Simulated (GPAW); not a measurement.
**SiO2 (Stishovite, P4_2/mnm): the O K absorption edge**

Aim: the dependence of the O K near-edge features of SiO2 (Stishovite, P4_2/mnm) on volume.

Main program and level: GPAW 26.7.0; X-ray absorption from dipole matrix elements to empty bands, plane-wave PAW PBE.

## Step 1: Set-up

Symmetry: P4_2/mnm, No. 136, tetragonal system. Conventional cell: a = 4.177 Å, b = 4.177 Å, c = 2.665 Å, α = 90.00°, β = 90.00°, γ = 90.00°. Nearest to Si lie 6 O at 1.76 to 1.81 Å. Nearest to O lie 3 Si at 1.76 to 1.81 Å. Farther neighbours and most contacts between anions are not listed.

As a file:

```xyz
6
Lattice="4.1773 0.0000 0.0000 0.0000 4.1773 0.0000 0.0000 0.0000 2.6652" Properties=species:S:1:pos:R:3 pbc="T T T"
Si    2.0886    2.0886    1.3326
Si    0.0000    0.0000    0.0000
O     3.3665    0.8108    1.3326
O     2.8995    2.8995    0.0000
O     0.8108    3.3665    1.3326
O     1.2778    1.2778    0.0000
```

## Step 2: Ground state of the crystal

A plain self-consistent run shows whether there is a gap, which decides the set-up of the core-hole run.

The input, scf.py:

```python
import numpy as np
from ase import Atoms
from ase.parallel import parprint, paropen
from gpaw import GPAW, PW, FermiDirac, Mixer, MixerDif, setup_paths
from gpaw.test import gen
setup_paths.insert(0, '.')
gen('O', name='nch1s', xcname='PBE', corehole=(1, 0, 0), write_xml=True)
from gpaw.mpi import world
world.barrier()

atoms = Atoms('Si2O4',
    cell=[[4.1773, 0, 0],
     [0, 4.1773, 0],
     [0, 0, 2.6652]],
    scaled_positions=[[0.5, 0.5, 0.5],
     [0, 0, 0],
     [0.8059, 0.1941, 0.5],
     [0.6941, 0.6941, 0],
     [0.1941, 0.8059, 0.5],
     [0.3059, 0.3059, 0]],
    pbc=True)
atoms.calc = calc = GPAW(legacy_gpaw=True, mode=PW(500, force_complex_dtype=True), xc='PBE', setups={2: 'nch1s'},
    kpts={'size': (6, 6, 9), 'gamma': True}, occupations=FermiDirac(0.05),
    charge=0, mixer=Mixer(0.1, 5, 50), maxiter=150,
    convergence={'density': 0.0001, 'eigenstates': 1e-6}, txt='scf.txt')
energy = atoms.get_potential_energy() + calc.get_reference_energy()
ef = calc.get_fermi_level()
out = dict(energy=energy, fermi=ef, forces=atoms.get_forces().tolist())
parprint(f'all-electron energy {energy:.4f} eV, Fermi level {ef:.4f} eV')
ev = np.array([[calc.get_eigenvalues(k, s) for k in range(len(calc.get_ibz_k_points()))] for s in range(calc.get_number_of_spins())])
out['homo'], out['lumo'], out['counts'] = ev[ev < ef].max(), ev[ev > ef].min(), sorted(set((ev < ef).sum((0, 2)).tolist()))
out['filled'] = (ev[:, 0] < ef).sum(1).tolist()
import json
with paropen('out.json', 'w') as f:
    json.dump(out, f)
```

Run with:

```sh
OMP_NUM_THREADS=1 mpirun -n 4 gpaw python scf.py
```

Numbers of over 12 decimals in the logs are rounded to 6 here.

The program printed:

```text
Input parameters:
  convergence: {density: 0.0001,
                eigenstates: 1e-06}
  kpts: {gamma: True,
         size: (6, 6, 9)}
  maxiter: 150
  mixer: {backend: pulay,
          beta: 0.1,
          method: separate,
          nmaxold: 5,
          weight: 50}
  mode: {ecut: 500.0,
         force_complex_dtype: True,
         name: pw}
  occupations: {fixmagmom: False,
                name: fermi-dirac,
                width: 0.05}
  setups: {2: nch1s}
  xc: PBE

Initialize ...

[... PAW data sets ...]

Reference energy: -23936.097819  # eV

Spin-paired calculation

[... convergence settings ...]
Symmetries present (total): 4
  [... symmetry matrices ...]

324 k-points: 6 x 6 x 9 Monkhorst-Pack grid + [1/12,1/12,0.000000]
65 k-points in the irreducible part of the Brillouin zone
       k-points in crystal coordinates                weights
   0:     0.00000000    0.00000000    0.00000000          1/324
   1:     0.00000000    0.00000000    0.11111111          2/324
   2:     0.00000000    0.00000000    0.22222222          2/324
   3:     0.00000000    0.00000000    0.33333333          2/324
   4:     0.00000000    0.00000000    0.44444444          2/324
   5:     0.16666667   -0.16666667    0.00000000          2/324
   6:     0.16666667   -0.16666667    0.11111111          4/324
   7:     0.16666667   -0.16666667    0.22222222          4/324
   8:     0.16666667   -0.16666667    0.33333333          4/324
   9:     0.16666667   -0.16666667    0.44444444          4/324
          ...
  64:     0.50000000    0.50000000    0.44444444          2/324

Wave functions: Plane wave expansion
  Cutoff energy: 500.000 eV
  Number of coefficients (min, max): 1164, 1201
  Pulay-stress correction: 0.000000 eV/Ang^3 (de/decut=0.000000)
  Using FFTW library
  Wavefunction extrapolation:
    Improved wavefunction reuse through dual PAW basis

Occupation numbers: Fermi-Dirac:
  width: 0.0500  # eV

Eigensolver
   Davidson(niter=2)

Densities:
  Coarse grid: 24*24*14 grid
  Fine grid: 48*48*28 grid
  Total Charge: 0.000000

Density mixing:
  Method: separate
  Backend: pulay
  Linear mixing parameter: 0.1
  old densities: 5
  Width of damping distribution: 1.1
  Damping of long wavelength oscillations: 50

[... Hamiltonian set-up ...]
Number of atoms: 6
Number of atomic orbitals: 24
Number of bands in calculation: 24
Number of valence electrons: 32
Bands to converge: occupied

... initialized

Initializing position-dependent things.

Density initialized from atomic densities
Creating initial wave functions:
  24 bands from LCAO basis set

Positions:
   0 Si     2.088650    2.088650    1.332600    ( 0.0000,  0.0000,  0.0000)
   1 Si     0.000000    0.000000    0.000000    ( 0.0000,  0.0000,  0.0000)
   2 O      3.366486    0.810814    1.332600    ( 0.0000,  0.0000,  0.0000)
   3 O      2.899464    2.899464    0.000000    ( 0.0000,  0.0000,  0.0000)
   4 O      0.810814    3.366486    1.332600    ( 0.0000,  0.0000,  0.0000)
   5 O      1.277836    1.277836    0.000000    ( 0.0000,  0.0000,  0.0000)

Unit cell:
           periodic     x           y           z      points  spacing
  1. axis:    yes    4.177300    0.000000    0.000000    24     0.1741
  2. axis:    yes    0.000000    4.177300    0.000000    24     0.1741
  3. axis:    yes    0.000000    0.000000    2.665200    14     0.1904

  Lengths:   4.177300   4.177300   2.665200
  Angles:   90.000000  90.000000  90.000000

Effective grid spacing dv^(1/3) = 0.1793

iter:   1   -48.794821
iter:   2   -47.008354   -1.35  -0.78
iter:   3   -44.904778   -1.07  -0.88
iter:   4   -45.259223   -1.80  -1.28
iter:   5   -45.046367   -1.94  -1.52
iter:   6   -45.046373   -4.16  -2.64
iter:   7   -45.046317c  -4.60  -2.74
iter:   8   -45.046231c  -4.47  -2.91
iter:   9   -45.046080c  -5.44  -3.15
iter:  10   -45.046152c  -5.09  -3.44
iter:  11   -45.046066c  -5.40  -3.24
iter:  12   -45.046066c  -7.79c -4.46c

Converged after 12 iterations.

Dipole moment: (-0.000000, 0.000000, -0.000000) |e|*Ang

Energy contributions relative to reference atoms: (reference = -23936.097819)

Kinetic:        +42.586776
Potential:      -32.494505
External:        +0.000000
XC:             -55.155874
Entropy (-ST):   -0.000000
Local:           +0.017537
SIC:             +0.000000
--------------------------
Free energy:    -45.046066
Extrapolated:   -45.046066

Showing only first 2 kpts
 Kpt  Band  Eigenvalues  Occupancy
  0    14      7.88082    2.00000
  0    15      8.74498    2.00000
  0    16     14.38199    0.00000
  0    17     15.47919    0.00000

  1    14      7.76940    2.00000
  1    15      8.60745    2.00000
  1    16     14.98350    0.00000
  1    17     16.37229    0.00000

Fermi level: 10.15837

Gap: 5.637 eV
Transition (v -> c):
  (s=0, k=0, n=15, [0.00, 0.00, 0.00]) -> (s=0, k=0, n=16, [0.00, 0.00, 0.00])
No difference between direct/indirect transitions

Forces in eV/Ang:
  0 Si    0.00000   -0.00000    0.00000
  1 Si    0.00000   -0.00000    0.00000
  2 O    -0.14767    0.14767    0.00000
  3 O     0.14767    0.14767    0.00000
  4 O     0.14767   -0.14767    0.00000
  5 O    -0.14767   -0.14767    0.00000
Scalar-relativistic atomic PBE calculation for O (Oxygen, Z=8)
Core hole in 1s state (1s occupation: 2.0)
300 radial gridpoints.
|------------------------------------------------|
|------------------------------------------------|
[... the atom generator's iteration count ...]

Energy contributions:
-------------------------
Kinetic:      +74.889487
XC:            -8.275248
Potential:   -141.614183
-------------------------
Total:        -74.999944

state      eigenvalue         ekin         rmax
-----------------------------------------------
1s^2.0 :   -18.913699    29.145489        0.129
2s^2.0 :    -0.880545     3.220963        0.871
2p^4.0 :    -0.331818     2.539146        0.819
-----------------------------------------------
(units: Bohr and Hartree)

Generating PAW setup
Kinetic energy of the core from tauc = 58.337696
Cutoffs:
rc(s)=1.300
rc(p)=1.130
rc(d)=1.170
rc(vbar)=1.300
rc(comp)=1.260
rc(nct)=1.300

Kinetic energy of the core states: 58.290978
Charge: 0.0
Core electrons: 2.0
Valence electrons: 6.0
Pseudo-core charge: 0.000736
Shape function alpha=6.299
Pseudo-electron charge 5.680117
state    eigenvalue         norm
--------------------------------
2s(2) :    -0.880545     1.081993
*s    :     0.119455
2p(4) :    -0.331818     0.878848
*p    :     0.668182
*d    :     0.000000
--------------------------------

Diagonalizing with gridspacing h=0.050

state   all-electron     PAW
-------------------------------
2s:      -0.880545    -0.881653
2p:      -0.331818    -0.335594
*d:                    0.049820
*f:                    0.077145
-------------------------------
all-electron energy -23981.1439 eV, Fermi level 10.1584 eV
```

It took 18 s on 4 MPI ranks of Arm Neoverse N1, shared host; peak memory 0.19 GiB; 71 s of CPU time.

The mesh shows a gap of 5.64 eV, so the hole is first treated in a charged cell, without the excited electron.

## Step 3: Reference energy of the supercell

The photon energy needs a difference of total energies, so the cell and mesh of the coming hole run are first run without a hole.

scf.py: that of step 2 with these lines changed.

```diff
@@ -10,15 +10,21 @@
 
-atoms = Atoms('Si2O4',
-    cell=[[4.1773, 0, 0],
-     [0, 4.1773, 0],
-     [0, 0, 2.6652]],
-    scaled_positions=[[0.5, 0.5, 0.5],
+atoms = Atoms('Si4O8',
+    cell=[[4.1773, 0, 2.6652],
+     [0, 4.1773, 2.6652],
+     [0, -4.1773, 2.6652]],
+    scaled_positions=[[0.5, 0.25, 0.75],
+     [0.5, 0.75, 0.25],
      [0, 0, 0],
-     [0.8059, 0.1941, 0.5],
-     [0.6941, 0.6941, 0],
-     [0.1941, 0.8059, 0.5],
-     [0.3059, 0.3059, 0]],
+     [0, 0.5, 0.5],
+     [0.8059, 0.9441, 0.75],
+     [0.8059, 0.4441, 0.25],
+     [0.6941, 0, 0.3059],
+     [0.6941, 0.5, 0.8059],
+     [0.1941, 0.5559, 0.75],
+     [0.1941, 0.0559, 0.25],
+     [0.3059, 0, 0.6941],
+     [0.3059, 0.5, 0.1941]],
     pbc=True)
-atoms.calc = calc = GPAW(legacy_gpaw=True, mode=PW(500, force_complex_dtype=True), xc='PBE', setups={2: 'nch1s'},
-    kpts={'size': (6, 6, 9), 'gamma': True}, occupations=FermiDirac(0.05),
+atoms.calc = calc = GPAW(legacy_gpaw=True, mode=PW(500, force_complex_dtype=True), xc='PBE', setups={4: 'nch1s'},
+    kpts={'size': (4, 4, 4), 'gamma': True}, occupations=FermiDirac(0.02),
     charge=0, mixer=Mixer(0.1, 5, 50), maxiter=150,
```

The program printed:

```text
Input parameters:
  convergence: {density: 0.0001,
                eigenstates: 1e-06}
  kpts: {gamma: True,
         size: (4, 4, 4)}
  maxiter: 150
  mixer: {backend: pulay,
          beta: 0.1,
          method: separate,
          nmaxold: 5,
          weight: 50}
  mode: {ecut: 500.0,
         force_complex_dtype: True,
         name: pw}
  occupations: {fixmagmom: False,
                name: fermi-dirac,
[...]
--------------------------------
2s(2) :    -0.880545     1.081993
*s    :     0.119455
2p(4) :    -0.331818     0.878848
*p    :     0.668182
*d    :     0.000000
--------------------------------

Diagonalizing with gridspacing h=0.050

state   all-electron     PAW
-------------------------------
2s:      -0.880545    -0.881653
2p:      -0.331818    -0.335594
*d:                    0.049820
*f:                    0.077145
-------------------------------
all-electron energy -47962.2794 eV, Fermi level 9.7582 eV
[key lines of the parts left out:]
Converged after 16 iterations.
Dipole moment: (0.000000, 0.000000, 0.000000) |e|*Ang
Free energy:    -90.083840
Fermi level: 9.75817
```

The job ended after 42 s (4 MPI ranks; peak memory 0.24 GiB).

Reference energy: -47962.279 eV with the cores included.

[end of part 1 of 4]

[Banner, clock and machine lines of the logs are left out without a mark of their own.]

[Logs are printed without paths, hosts, clocks, repeated set-up lines and the standing remarks that a program may print on its own settings, such as how far it seeks lower states.]

[Hosts, paths, dates, database ids (printed as entryN), source tags and the programs' standing remarks are cut or masked in the printed files.]

[Lists of maxima count a maximum above −3 eV only where it reaches 4 % of the highest in the window and stands out from its surroundings by 2 % of it (1.5 % where it reaches 55 %); shoulders and weaker maxima are passed over, and of the rest the first, up to two pre-edge ones and the few strongest are named.]
